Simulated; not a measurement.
# Slab bands of Cu(111)-(√3×√3)R30°-Ge surface alloy

Wanted: the bands of Cu(111)-(√3×√3)R30°-Ge surface alloy, and its levels against the vacuum.

Calculated with an electronic-structure code; plane-wave DFT, PBE, built-in PAW, in the first sound run; inputs show where later runs differ.

**1. Set-up**

The cell holds 15 atoms: 14 Cu and 1 Ge. Its edges and angles: a = 4.421 Å, b = 4.421 Å, c = 26.937 Å, α = 90.0°, β = 90.0°, γ = 60.0°. Vacuum lies along c.

Coordinates:

```cif
data_structure
_symmetry_space_group_name_H-M 'P 1'
_symmetry_Int_Tables_number 1
_cell_length_a 4.4213
_cell_length_b 4.4213
_cell_length_c 26.9369
_cell_angle_alpha 90.000
_cell_angle_beta 90.000
_cell_angle_gamma 60.000
_cell_volume 456.02
loop_
_atom_site_label
_atom_site_type_symbol
_atom_site_fract_x
_atom_site_fract_y
_atom_site_fract_z
_atom_site_occupancy
Cu1 Cu 0.00000 0.33333 0.33411 1
Cu2 Cu 0.33333 0.66667 0.33411 1
Cu3 Cu 0.66667 0.00000 0.33411 1
Cu4 Cu 0.00000 0.00000 0.41149 1
Cu5 Cu 0.33333 0.33333 0.41149 1
Cu6 Cu 0.66667 0.66667 0.41149 1
Cu7 Cu 0.00000 0.66667 0.48886 1
Cu8 Cu 0.33333 0.00000 0.48886 1
Cu9 Cu 0.66667 0.33333 0.48886 1
Cu10 Cu 0.00000 0.33333 0.56624 1
Cu11 Cu 0.33333 0.66667 0.56624 1
Cu12 Cu 0.66667 0.00000 0.56624 1
Cu13 Cu 0.00000 0.00000 0.64361 1
Cu14 Cu 0.33333 0.33333 0.64361 1
Ge15 Ge 0.66667 0.66667 0.66589 1
```

**2. Relaxation**

The structure is relaxed first, because levels and dipoles at a surface follow the positions of the outer atoms.

Input file input.yaml:

```yaml
crystal:
  lattice:
    - [4.4213289857, 0.0, 0.0]
    - [2.2106644929, 3.8289832201, 0.0]
    - [0.0, 0.0, 26.9369378871]
  atoms:
    - { symbol: Cu, position: [0.0, 0.33333333, 0.3341137006] }
    - { symbol: Cu, position: [0.33333333, 0.66666667, 0.3341137006] }
    - { symbol: Cu, position: [0.66666667, 0.0, 0.3341137006] }
    - { symbol: Cu, position: [0.0, 0.0, 0.4114882886] }
    - { symbol: Cu, position: [0.33333333, 0.33333333, 0.4114882886] }
    - { symbol: Cu, position: [0.66666667, 0.66666667, 0.4114882886] }
    - { symbol: Cu, position: [0.0, 0.66666667, 0.4888628766] }
    - { symbol: Cu, position: [0.33333333, 0.0, 0.4888628766] }
    - { symbol: Cu, position: [0.66666667, 0.33333333, 0.4888628766] }
    - { symbol: Cu, position: [0.0, 0.33333333, 0.5662374647] }
    - { symbol: Cu, position: [0.33333333, 0.66666667, 0.5662374647] }
    - { symbol: Cu, position: [0.66666667, 0.0, 0.5662374647] }
    - { symbol: Cu, position: [0.0, 0.0, 0.6436120527] }
    - { symbol: Cu, position: [0.33333333, 0.33333333, 0.6436120527] }
    - { symbol: Ge, position: [0.66666667, 0.66666667, 0.6658862994] }
kpoints:
  mp_grid: { grid: [12, 12, 1] }
hamiltonian:
  xc: pbe
scf:
  occupations: { method: fermi_dirac, width: 0.1 }
  convergence: { dr2_threshold: 1.0e-08 }
efield:
  axis: 3
  dipole_correction: true
  ramp_position: 0.97
  ramp_width: 0.06
relax:
  f_tol: 0.01
  max_steps: 60
  constraints: [{ sites: [0, 1, 2, 3, 4, 5] }]
output:
  write_potential: true
  write_density: true
  volumetric_format: npy
```

Run with:

```sh
$ dft run input.yaml --threads 8 --pin off --max-ram 12288MiB --backend cpu --events-out ev --progress --plain --runs-dir out
```

Numbers of over 12 decimals in the logs are rounded to 6 here.

What it wrote:

```text
Engine: dft, aarch64-unknown-linux-gnu
Pseudopotentials: kind: paw
Pseudopotential: Cu, paw, valence charge 19, recommended cutoff 420 eV (normal), Cu.paw
Pseudopotential: Ge, paw, valence charge 14, recommended cutoff 420 eV (normal), Ge.paw
Functional definition: PBE
  parameter kappa = 0.804
  parameter beta = 0.066725
  exchange = pbe_x(kappa = kappa, mu = beta*pi^2/3)
  correlation = pbe_c(beta = beta)
Crystal: 15 atoms, lattice volume = 456.021 Å³
Basis set: ecut = 420 eV, 8965 PW (Γ), exchange–correlation on 60×60×384 points (8 copies of the dense FFT grid, shifted against one another)
Bands: 168, of which v1, the nominal top of the filled ones, is band 140 counted from 1 (139 counted from 0)
Symmetry: 6 space group operations
Space group: P31m (ITA 157), of the structure as read, at distance tolerance 7.7e-5 Å
k-points: 19 of 144 (time reversal used)
Non-local potential: Cu, projectors of the file, l = 0: 3, l = 1: 2, l = 2: 3, l = 3: 1
Non-local potential: Ge, projectors of the file, l = 0: 2, l = 1: 2, l = 2: 3, l = 3: 1
PAW form: soft (Blöchl's): semilocal exchange-correlation on the pseudo side does not see the compensation charge
PAW one-centre angular grid: Cu, 590 points (default); XC on 64 Gauss nodes
PAW one-centre angular grid: Ge, 590 points (default); XC on 64 Gauss nodes
Initial density: superposition of atomic densities (neutral atoms: chi_scale 0, normalization atom), corrected by the library's trained network
Initial wavefunctions: pseudopotential atomic-orbital guess
Functional: x = pbe(κ = 0.804, μ = 0.219515), c = pbe(β = 0.066725)
SCF iter   1: F=—  HF=-97045.249202 eV  |F-HF|=—  |Δ(HF+E_count)|=         —  Δρ=2.46e-3  dr2=1.98e-1  ethr=1.77e-3  p=0.037 e·Å  D=1.47e-2 V/Å  ΔV_dip=-0.40 eV  dr2_dipole=4.45e-2  V_vac-E_F(+/−)=4.37/4.77 eV  ⟨swp⟩=6.8  Hψ=12900  notcnv=0  defer=222
efield: sawtooth ramp at fractional position 0.9700 (set: `efield.ramp_position`, or a place that a band, a saddle search or an elastic batch's reference lends), width 0.0600; the density the first Hamiltonian is built on has a dipole p = 0.037 e·Å; the dipole correction subtracts the counter field D = 1.47e-2 V/Å, which shifts the + side's vacuum level by -0.40 eV against the − side's; the planar-averaged density in the ramp window peaks in size at 3.4e-5 e/Å³
preconditioner: auto → LDOS  [metal: Δε(μ)=0.067 eV  Ē_g=9.586 eV  σ=0.100 eV  W_gap=0.17  n_scr=122 (ndim 8)  ℏωp=22.5 eV  f_vac=0.565  D(μ)=5.23/eV (n_scr^D=12)  β→1.0]
SCF iter   2: F=—  HF=-97045.261511 eV  |F-HF|=—  |Δ(HF+E_count)|=   1.23e-2  Δρ=2.83e-3  dr2=3.28e-2  ethr=7.08e-5  p=0.033 e·Å  D=1.31e-2 V/Å  ΔV_dip=-0.35 eV  dr2_dipole=1.82e-3  V_vac-E_F(+/−)=4.48/4.83 eV  ⟨swp⟩=2.3  Hψ=5182  notcnv=0  defer=291
SCF iter   3: F=—  HF=-97045.258637 eV  |F-HF|=—  |Δ(HF+E_count)|=   2.87e-3  Δρ=1.43e-3  dr2=5.56e-3  ethr=1.17e-5  p=0.033 e·Å  D=1.29e-2 V/Å  ΔV_dip=-0.35 eV  dr2_dipole=2.28e-5  V_vac-E_F(+/−)=4.46/4.81 eV  ⟨swp⟩=2.0  Hψ=4407  notcnv=0  defer=291
SCF iter   4: F=—  HF=-97045.257780 eV  |F-HF|=—  |Δ(HF+E_count)|=   8.58e-4  Δρ=3.53e-4  dr2=6.40e-4  ethr=1.98e-6  p=0.034 e·Å  D=1.34e-2 V/Å  ΔV_dip=-0.36 eV  dr2_dipole=1.15e-5  V_vac-E_F(+/−)=4.45/4.81 eV  ⟨swp⟩=2.4  Hψ=4806  notcnv=0  defer=291
SCF iter   5: F=—  HF=-97045.257856 eV  |F-HF|=—  |Δ(HF+E_count)|=   7.67e-5  Δρ=1.72e-4  dr2=1.21e-4  ethr=2.28e-7  p=0.035 e·Å  D=1.37e-2 V/Å  ΔV_dip=-0.37 eV  dr2_dipole=1.93e-5  V_vac-E_F(+/−)=4.45/4.82 eV  ⟨swp⟩=2.7  Hψ=4434  notcnv=0  defer=291
SCF iter   6: F=—  HF=-97045.257969 eV  |F-HF|=—  |Δ(HF+E_count)|=   1.12e-4  Δρ=1.15e-4  dr2=5.71e-5  ethr=4.31e-8  p=0.035 e·Å  D=1.38e-2 V/Å  ΔV_dip=-0.37 eV  dr2_dipole=5.33e-6  V_vac-E_F(+/−)=4.45/4.82 eV  ⟨swp⟩=2.0  Hψ=4408  notcnv=0  defer=291
SCF iter   7: F=—  HF=-97045.257903 eV  |F-HF|=—  |Δ(HF+E_count)|=   6.56e-5  Δρ=3.83e-5  dr2=1.08e-5  ethr=2.04e-8  p=0.035 e·Å  D=1.39e-2 V/Å  ΔV_dip=-0.38 eV  dr2_dipole=3.89e-6  V_vac-E_F(+/−)=4.45/4.83 eV  ⟨swp⟩=2.0  Hψ=4280  notcnv=0  defer=291
SCF iter   8: F=—  HF=-97045.258581 eV  |F-HF|=—  |Δ(HF+E_count)|=   6.78e-4  Δρ=2.38e-5  dr2=2.06e-6  ethr=3.87e-9  p=0.035 e·Å  D=1.40e-2 V/Å  ΔV_dip=-0.38 eV  dr2_dipole=2.46e-7  V_vac-E_F(+/−)=4.45/4.83 eV  ⟨swp⟩=2.0  Hψ=4415  notcnv=0  defer=286
SCF iter   9: F=—  HF=-97045.258580 eV  |F-HF|=—  |Δ(HF+E_count)|=   5.34e-7  Δρ=4.94e-6  dr2=1.25e-7  ethr=7.34e-10  p=0.035 e·Å  D=1.41e-2 V/Å  ΔV_dip=-0.38 eV  dr2_dipole=3.72e-8  V_vac-E_F(+/−)=4.45/4.83 eV  ⟨swp⟩=2.1  Hψ=4350  notcnv=0  defer=286
SCF iter  10: F=—  HF=-97045.258581 eV  |F-HF|=—  |Δ(HF+E_count)|=   4.44e-7  Δρ=3.31e-6  dr2=6.02e-8  ethr=4.46e-11  p=0.035 e·Å  D=1.41e-2 V/Å  ΔV_dip=-0.38 eV  dr2_dipole=1.44e-9  V_vac-E_F(+/−)=4.45/4.83 eV  ⟨swp⟩=2.4  Hψ=4740  notcnv=0  defer=286
SCF iter  11: F=—  HF=-97045.258581 eV  |F-HF|=—  |Δ(HF+E_count)|=   2.74e-7  Δρ=1.34e-6  dr2=1.10e-8  ethr=2.15e-11  p=0.035 e·Å  D=1.41e-2 V/Å  ΔV_dip=-0.38 eV  dr2_dipole=8.88e-11  V_vac-E_F(+/−)=4.45/4.83 eV  ⟨swp⟩=2.2  Hψ=4221  notcnv=0  defer=286
SCF iter  12: F=-97045.258581 eV  HF=-97045.258581 eV  |F-HF|=7.26e-9  |Δ(HF+E_count)|=   8.74e-8  Δρ=4.30e-7  dr2=1.01e-9  ethr=3.57e-12  p=0.035 e·Å  D=1.41e-2 V/Å  ΔV_dip=-0.38 eV  dr2_dipole=4.13e-11  V_vac-E_F(+/−)=4.45/4.83 eV  ⟨swp⟩=8.6  Hψ=20034  notcnv=0
SCF 1 converged in 12 iterations: F = -97045.258581 eV  dr2 = 1.01e-9
  greatest PAW one-centre occupation: 1.000 electrons in one spin orbital (limit 2), on the Cu atom at site 2 (counted from 0), in its partial waves of l = 0
relax step   1: F+E_penalty+E_count = -97045.25858110 eV  Δ(F+E_penalty+E_count) = +0.000e0 eV  max|allowed force component| = 7.130e-1 eV/Å  Δτ_max = 0.0000 Å  (12 SCF iters, accepted)
Initial density: handed on by an earlier stage of this run
Initial wavefunctions: those handed on with the density
iter 1 solved again at ethr=8.23e-6 eV; its pass at ethr=3.10e-3 eV (dr2=2.30e-2 eV) is discarded
SCF iter   1: F=—  HF=-97045.381197 eV  |F-HF|=—  |Δ(HF+E_count)|=         —  Δρ=3.02e-3  dr2=2.38e-2  ethr=8.23e-6  p=0.035 e·Å  D=1.41e-2 V/Å  ΔV_dip=-0.38 eV  dr2_dipole=1.06e-4  V_vac-E_F(+/−)=4.45/4.83 eV  ⟨swp⟩=2.7  Hψ=12708  notcnv=0  defer=284
[...]
SCF iter   1: F=—  HF=-97045.440233 eV  |F-HF|=—  |Δ(HF+E_count)|=         —  Δρ=6.61e-4  dr2=8.79e-4  ethr=3.03e-6  p=0.020 e·Å  D=8.09e-3 V/Å  ΔV_dip=-0.22 eV  dr2_dipole=2.46e-5  V_vac-E_F(+/−)=4.61/4.83 eV  ⟨swp⟩=3.8  Hψ=8532  notcnv=0  defer=322
efield: sawtooth ramp at fractional position 0.9700 (set: `efield.ramp_position`, or a place that a band, a saddle search or an elastic batch's reference lends), width 0.0600; the density the first Hamiltonian is built on has a dipole p = 0.020 e·Å; the dipole correction subtracts the counter field D = 8.09e-3 V/Å, which shifts the + side's vacuum level by -0.22 eV against the − side's; the planar-averaged density in the ramp window peaks in size at 2.0e-5 e/Å³
preconditioner: auto → LDOS  [metal: Δε(μ)=0.071 eV  Ē_g=9.715 eV  σ=0.100 eV  W_gap=0.17  n_scr=122 (ndim 8)  ℏωp=22.5 eV  f_vac=0.570  D(μ)=5.23/eV (n_scr^D=12)  β→1.0]
SCF iter   2: F=—  HF=-97045.439939 eV  |F-HF|=—  |Δ(HF+E_count)|=   2.93e-4  Δρ=3.36e-4  dr2=4.59e-4  ethr=3.14e-7  p=0.021 e·Å  D=8.28e-3 V/Å  ΔV_dip=-0.22 eV  dr2_dipole=4.02e-5  V_vac-E_F(+/−)=4.60/4.83 eV  ⟨swp⟩=2.0  Hψ=6350  notcnv=0  defer=322
SCF iter   3: F=—  HF=-97045.439908 eV  |F-HF|=—  |Δ(HF+E_count)|=   3.13e-5  Δρ=3.47e-4  dr2=3.74e-4  ethr=1.64e-7  p=0.020 e·Å  D=7.93e-3 V/Å  ΔV_dip=-0.21 eV  dr2_dipole=2.49e-5  V_vac-E_F(+/−)=4.61/4.83 eV  ⟨swp⟩=2.3  Hψ=5563  notcnv=0  defer=322
SCF iter   4: F=—  HF=-97045.439864 eV  |F-HF|=—  |Δ(HF+E_count)|=   4.44e-5  Δρ=1.03e-4  dr2=3.92e-5  ethr=1.34e-7  p=0.020 e·Å  D=7.93e-3 V/Å  ΔV_dip=-0.21 eV  dr2_dipole=1.15e-6  V_vac-E_F(+/−)=4.61/4.83 eV  ⟨swp⟩=2.0  Hψ=4151  notcnv=0  defer=322
SCF iter   5: F=—  HF=-97045.439799 eV  |F-HF|=—  |Δ(HF+E_count)|=   6.41e-5  Δρ=7.33e-5  dr2=1.49e-5  ethr=1.40e-8  p=0.020 e·Å  D=7.99e-3 V/Å  ΔV_dip=-0.22 eV  dr2_dipole=4.14e-7  V_vac-E_F(+/−)=4.61/4.83 eV  ⟨swp⟩=2.1  Hψ=5104  notcnv=0  defer=322
SCF iter   6: F=—  HF=-97045.440442 eV  |F-HF|=—  |Δ(HF+E_count)|=   6.42e-4  Δρ=1.62e-5  dr2=9.15e-7  ethr=5.34e-9  p=0.020 e·Å  D=7.99e-3 V/Å  ΔV_dip=-0.22 eV  dr2_dipole=9.47e-8  V_vac-E_F(+/−)=4.61/4.83 eV  ⟨swp⟩=2.0  Hψ=4218  notcnv=0  defer=322
SCF iter   7: F=—  HF=-97045.440442 eV  |F-HF|=—  |Δ(HF+E_count)|=   4.93e-7  Δρ=3.07e-6  dr2=2.59e-8  ethr=3.27e-10  p=0.020 e·Å  D=8.00e-3 V/Å  ΔV_dip=-0.22 eV  dr2_dipole=1.99e-11  V_vac-E_F(+/−)=4.61/4.83 eV  ⟨swp⟩=2.5  Hψ=5485  notcnv=0  defer=322
SCF iter   8: F=—  HF=-97045.440443 eV  |F-HF|=—  |Δ(HF+E_count)|=   3.21e-7  Δρ=1.90e-6  dr2=1.24e-8  ethr=3.57e-12  p=0.020 e·Å  D=8.00e-3 V/Å  ΔV_dip=-0.22 eV  dr2_dipole=1.21e-9  V_vac-E_F(+/−)=4.61/4.83 eV  ⟨swp⟩=9.5  Hψ=22150  notcnv=0
SCF iter   9: F=-97045.440443 eV  HF=-97045.440443 eV  |F-HF|=3.15e-8  |Δ(HF+E_count)|=   1.53e-7  Δρ=9.58e-7  dr2=4.81e-9  ethr=3.57e-12  p=0.020 e·Å  D=8.00e-3 V/Å  ΔV_dip=-0.22 eV  dr2_dipole=7.52e-10  V_vac-E_F(+/−)=4.61/4.83 eV  ⟨swp⟩=8.6  Hψ=20230  notcnv=0
SCF 5 converged in 9 iterations: F = -97045.440443 eV  dr2 = 4.81e-9
relax step   5: F+E_penalty+E_count = -97045.44044269 eV  Δ(F+E_penalty+E_count) = -6.395e-4 eV  max|allowed force component| = 2.190e-3 eV/Å  Δτ_max = 0.0119 Å  (9 SCF iters, accepted)
NSCF: frozen V_eff on 19 k-points
the band table was solved once a step of the walk had ended and its energy, with any forces and stress, was formed, with the checks that follow a solve (15583 applications of the Hamiltonian). They found nothing against the state; the energy, forces and stress were not computed again (output.eigenvalues in the input reference)
WARN: The output density's exchange-correlation potential varies sharply where the density is thin. Do not read a vacuum level from v_tot or v_xc, or from such a field of the output density. On a cell that repeats whose density bears no net charge and no dipole along the vacuum's axis use v_es (v_loc + v_h of the components); under efield.dipole_correction with no amplitude use v_es + v_field, which holds any externa [...]
SCF converged after 9 iterations
Free energy (F): -97045.440443 eV
Harris-Foulkes:  -97045.440443 eV  (|F-HF|=3.15e-8)
Internal energy: -97045.271595 eV  (E = F + TS)
E sigma→0 (E₀):  -97045.356019 eV
Entropy (-TS):   -0.168847 eV (-11.256 meV/atom)
Fermi energy:    3.757626 eV
Dipole field:    D = 0.008023 V/Å  (p = 0.020218 e·Å, saw-weighted, corrected)
Work function:   Φ+ = 4.6103 eV   Φ− = 4.8264 eV
Levels:          The Fermi level and band energies are counted from a zero that moves with the ramp; work functions are not
--- Per-component energies (eV) ---
  E_band       = -8692.344010
  E_kinetic    = 4306.422988
  E_local      = -776851.698752  (includes V_loc(G=0)·N_el)
  E_nonlocal   = 5887.573955
  E_hartree    = 383149.348711
  E_xc         = -1323.740337
  E_vxc        = -1674.846415  (∫ρ·V_xc dr)
  E_paw        = -25311.256587  (= ΣΔE_a)
  E_vpaw       = -6659.266142  (= ΣTr[D̂ρ^β])
  E_aug_tail   = 0.004180  (compensation charges beyond the density's cutoff)
  E_efield     = 0.000081  (sawtooth field / dipole correction)
  E_vefield    = 0.769430  (∫n·V_field dr)
  E_ewald      = 313098.074166
  E_smearing   = -0.168847  (= −TS)
  E_closure    = -0.000000  (closes the sum)
  Σ components = -97045.440443   (vs F -97045.440443, Δ=0.00e0)
--- Forces (eV/Å), atoms counted from 1 ---
  atom   1  Cu     0.00157209    -0.00272294    -0.00978391
  atom   2  Cu    -0.00314418     0.00000000    -0.00978391
  atom   3  Cu     0.00157209     0.00272294    -0.00978391
  atom   4  Cu    -0.00000000     0.00000000    -0.01049519
  atom   5  Cu    -0.00000000    -0.00000000    -0.01049519
  atom   6  Cu     0.00000000    -0.00000000     0.04824766
  atom   7  Cu    -0.00016148     0.00000000    -0.00085511
  atom   8  Cu     0.00008074    -0.00013985    -0.00085511
  atom   9  Cu     0.00008074     0.00013985    -0.00085511
  atom  10  Cu    -0.00057222     0.00099111     0.00040385
  atom  11  Cu     0.00114443    -0.00000000     0.00040385
  atom  12  Cu    -0.00057222    -0.00099111     0.00040385
  atom  13  Cu     0.00000000     0.00000000     0.00218966
  atom  14  Cu    -0.00000000    -0.00000000     0.00218966
  atom  15  Ge     0.00000000    -0.00000000    -0.00095384
  max |Σ_I F_I| component: 2.28e-5 eV/Å
--- Band table (eV; the first three rows and the last of 19) ---
  k-point 0: bands = [... 136 lower, 3.1296, 4.6330, 5.4829, 5.4829, 6.5895, 6.5895, 7.0982, 7.1716, ... 24 higher]
  k-point 1: bands = [... 136 lower, 3.3403, 4.1913, 5.0221, 5.3981, 5.8632, 6.3932, 6.4993, 6.7163, ... 24 higher]
  k-point 2: bands = [... 136 lower, 3.3986, 3.8102, 4.3164, 4.6380, 5.0358, 5.4752, 5.7004, 6.1969, ... 24 higher]
  k-point 18: bands = [... 136 lower, 2.1896, 2.2001, 2.2863, 2.2863, 3.2560, 3.6641, 3.6641, 4.9554, ... 24 higher]
--- Relaxed structure (5 steps of the walk, 5 accepted, 0 SCFs on fresh bases) ---
  F+E_penalty+E_count = -97045.44044269 eV   max|allowed force component| = 2.190e-3 eV/Å
  atoms:
    - { symbol: Cu, position: [1.6666666935449825e-9, 0.333333, 0.3341137006] }
    - { symbol: Cu, position: [0.333333, 0.666667, 0.3341137006] }
    - { symbol: Cu, position: [0.666667, 1.6666666738076843e-9, 0.3341137006] }
    - { symbol: Cu, position: [0.0, 0.0, 0.4114882886] }
    - { symbol: Cu, position: [0.333333, 0.333333, 0.4114882886] }
    - { symbol: Cu, position: [0.666667, 0.666667, 0.4114882886] }
    - { symbol: Cu, position: [0.00133136, 0.666667, 0.489357] }
    - { symbol: Cu, position: [0.332002, 0.00133136, 0.489357] }
    - { symbol: Cu, position: [0.666667, 0.332002, 0.489357] }
    - { symbol: Cu, position: [-0.00139183, 0.334725, 0.567209] }
    - { symbol: Cu, position: [0.334725, 0.666667, 0.567209] }
    - { symbol: Cu, position: [0.666667, -0.00139183, 0.567209] }
    - { symbol: Cu, position: [1.5016759876993048e-18, 4.698386650994806e-19, 0.647221] }
    - { symbol: Cu, position: [0.333333, 0.333333, 0.647221] }
    - { symbol: Ge, position: [0.666667, 0.666667, 0.651591] }
```

It took 4.1 min on 8 threads of Arm Neoverse N1, shared host; peak memory 3.6 GiB; 32 min of CPU time.

Relaxation path:

```
step  energy less that of the first step (eV)  largest force component (eV/Å)
   1                                   0.0000                          0.7130
   2                                  -0.1168                          0.4151
   3                                  -0.1753                          0.1451
   4                                  -0.1812                          0.0421
   5                                  -0.1819                          0.0022
```

The run keeps the 6 symmetry operations that it works with, so distortions that break them were not tested.

The atoms that moved most (Å):

```
atom      dx      dy      dz  length
Ge15   0.000   0.000  -0.385   0.385
Cu14   0.000   0.000   0.097   0.097
Cu13   0.000   0.000   0.097   0.097
Cu11   0.006   0.000   0.026   0.027
Cu10  -0.003   0.005   0.026   0.027
Cu12  -0.003  -0.005   0.026   0.027
 Cu7   0.006   0.000   0.013   0.015
 Cu9  -0.003  -0.005   0.013   0.015
```

Numbers from this step:

```
energy at zero smearing        : -97045.3560 eV
work function, upper face      : 4.610 eV
work function, lower face      : 4.826 eV
dipole along the normal        : 0.02022 e·Å
step between the vacuum levels : -0.2161 eV
```

The relaxation took 5 steps and lowered the energy by 0.18 eV; the largest force on the free atoms ends at 0.0022 eV/Å.

The work function of the upper face is 4.61 eV.

[end of part 1 of 3]

[Logs are printed without paths, hosts, clocks, repeated set-up lines and the standing remarks that a program may print on its own settings, such as how far it seeks lower states.]

[Hosts, paths, dates, database ids (printed as entryN), source tags and the programs' standing remarks are cut or masked in the printed files.]

[Maps of the electrostatic potential energy from the program leave out the sawtooth potential of an applied field or a dipole correction, so their vacuum need not be flat; planar profiles and work functions include it.]
